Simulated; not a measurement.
## BeHg2 (built on the sites of a database entry of CaHg2), mode at q = (0, 0, -0.5) of 165.4i cm⁻¹, pattern of space group no. 191: energy from the parent against largest atomic shift, fitted and tested on a withheld row

System: BeHg2 (built on the sites of a database entry of CaHg2), mode at q = (0, 0, -0.5) of 165.4i cm⁻¹, pattern of space group no. 191, 2 Be and 4 Hg in the cell. Cell as run: a = 4.953, b = 4.953, c = 5.485 Å, angles 90.0, 90.0, 60.0°, 6 atoms. From the study “BeHg2 (built on the sites of a database entry of CaHg2): a soft mode frozen in”.

Method: DFT PBEsol, scalar-relativistic, plane waves, PAW. Settings shared by all rows: cutoff 420 eV, Methfessel-Paxton occupations, smearing width 0.2 eV. Each path keeps the symmetry of its pattern, so a lower phase may lie along a pattern not tried. Spin-orbit coupling is left out, which can matter for the heavy elements here. The starting cell was built on a prototype and not taken from a measurement, so the phase need not exist.

Results; the value marked ? is withheld:

```tsv
largest atomic shift (Å)	energy from the parent (meV/atom)
0	0.000
0.04	-0.262
0.08	-0.972
0.14	?
0.22	-3.130
0.32	5.901
```

Choose a law, fit it, and give the withheld energy from the parent (largest atomic shift = 0.14 Å).

**Law.** Measured from the parent, where it is zero, the energy is expanded in even powers of the amplitude, as for a mode whose two signs are alike. In symbols, E = c2 u² + c4 u⁴ + c6 u⁶, with energy from the parent in meV/atom.

**Fit.** Least squares on 4 rows gives c2 = -164.75, c4 = 1974.71 and c6 = 1923.28.

```tsv
largest atomic shift (Å)	computed	fit	computed − fit
0.04	-0.262	-0.2585	-0.0035
0.08	-0.972	-0.9730	0.0010
0.22	-3.130	-3.1300	0.0000
0.32	5.901	5.9010	0.0000
```

The quadratic term is negative, so the parent is unstable along this mode; the fit's minimum lies at u = 0.199 Å, 3.31 meV/atom down.

**Prediction.** At largest atomic shift = 0.14 Å the law predicts -2.4560 meV/atom. The computed value is -2.424 meV/atom, 0.0320 above the prediction (1.3 % of it). The row lies between fitted rows, so this is an interpolation.

Measured cost of this study's runs, whether or not they are used above (PBEsol, BeHg2, cutoff 420 eV), all on 8 threads of AMD EPYC 9R45 (Zen 5), shared host:

| run | atoms | k-mesh | q-mesh | runs | wall time |
| --- | --- | --- | --- | --- | --- |
| SCF | 3 | 6×6×6 | – | 1 | 1.2 s |
| cell relaxation | 3 | 6×6×6 | – | 1 | 2.5 s |
| cell relaxation | 3 | 12×12×16 | – | 2 | 4.2 to 4.3 s each |
| SCF | 3 | 12×12×16 | – | 1 | 0.93 s |
| DFPT phonons | 3 | 12×12×16 | – | 1 | 26 s |
| DFPT phonons | 3 | 12×12×16 | 3×3×4 | 1 | 6.8 min |
| SCF | 6 | 9×9×8 | – | 6 | 1.2 to 1.5 s each |

[Logs are printed without paths, hosts, clocks, repeated set-up lines and the standing remarks that a program may print on its own settings, such as how far it seeks lower states.]

[Hosts, paths, dates, database ids (printed as entryN), source tags and the programs' standing remarks are cut or masked in the printed files.]
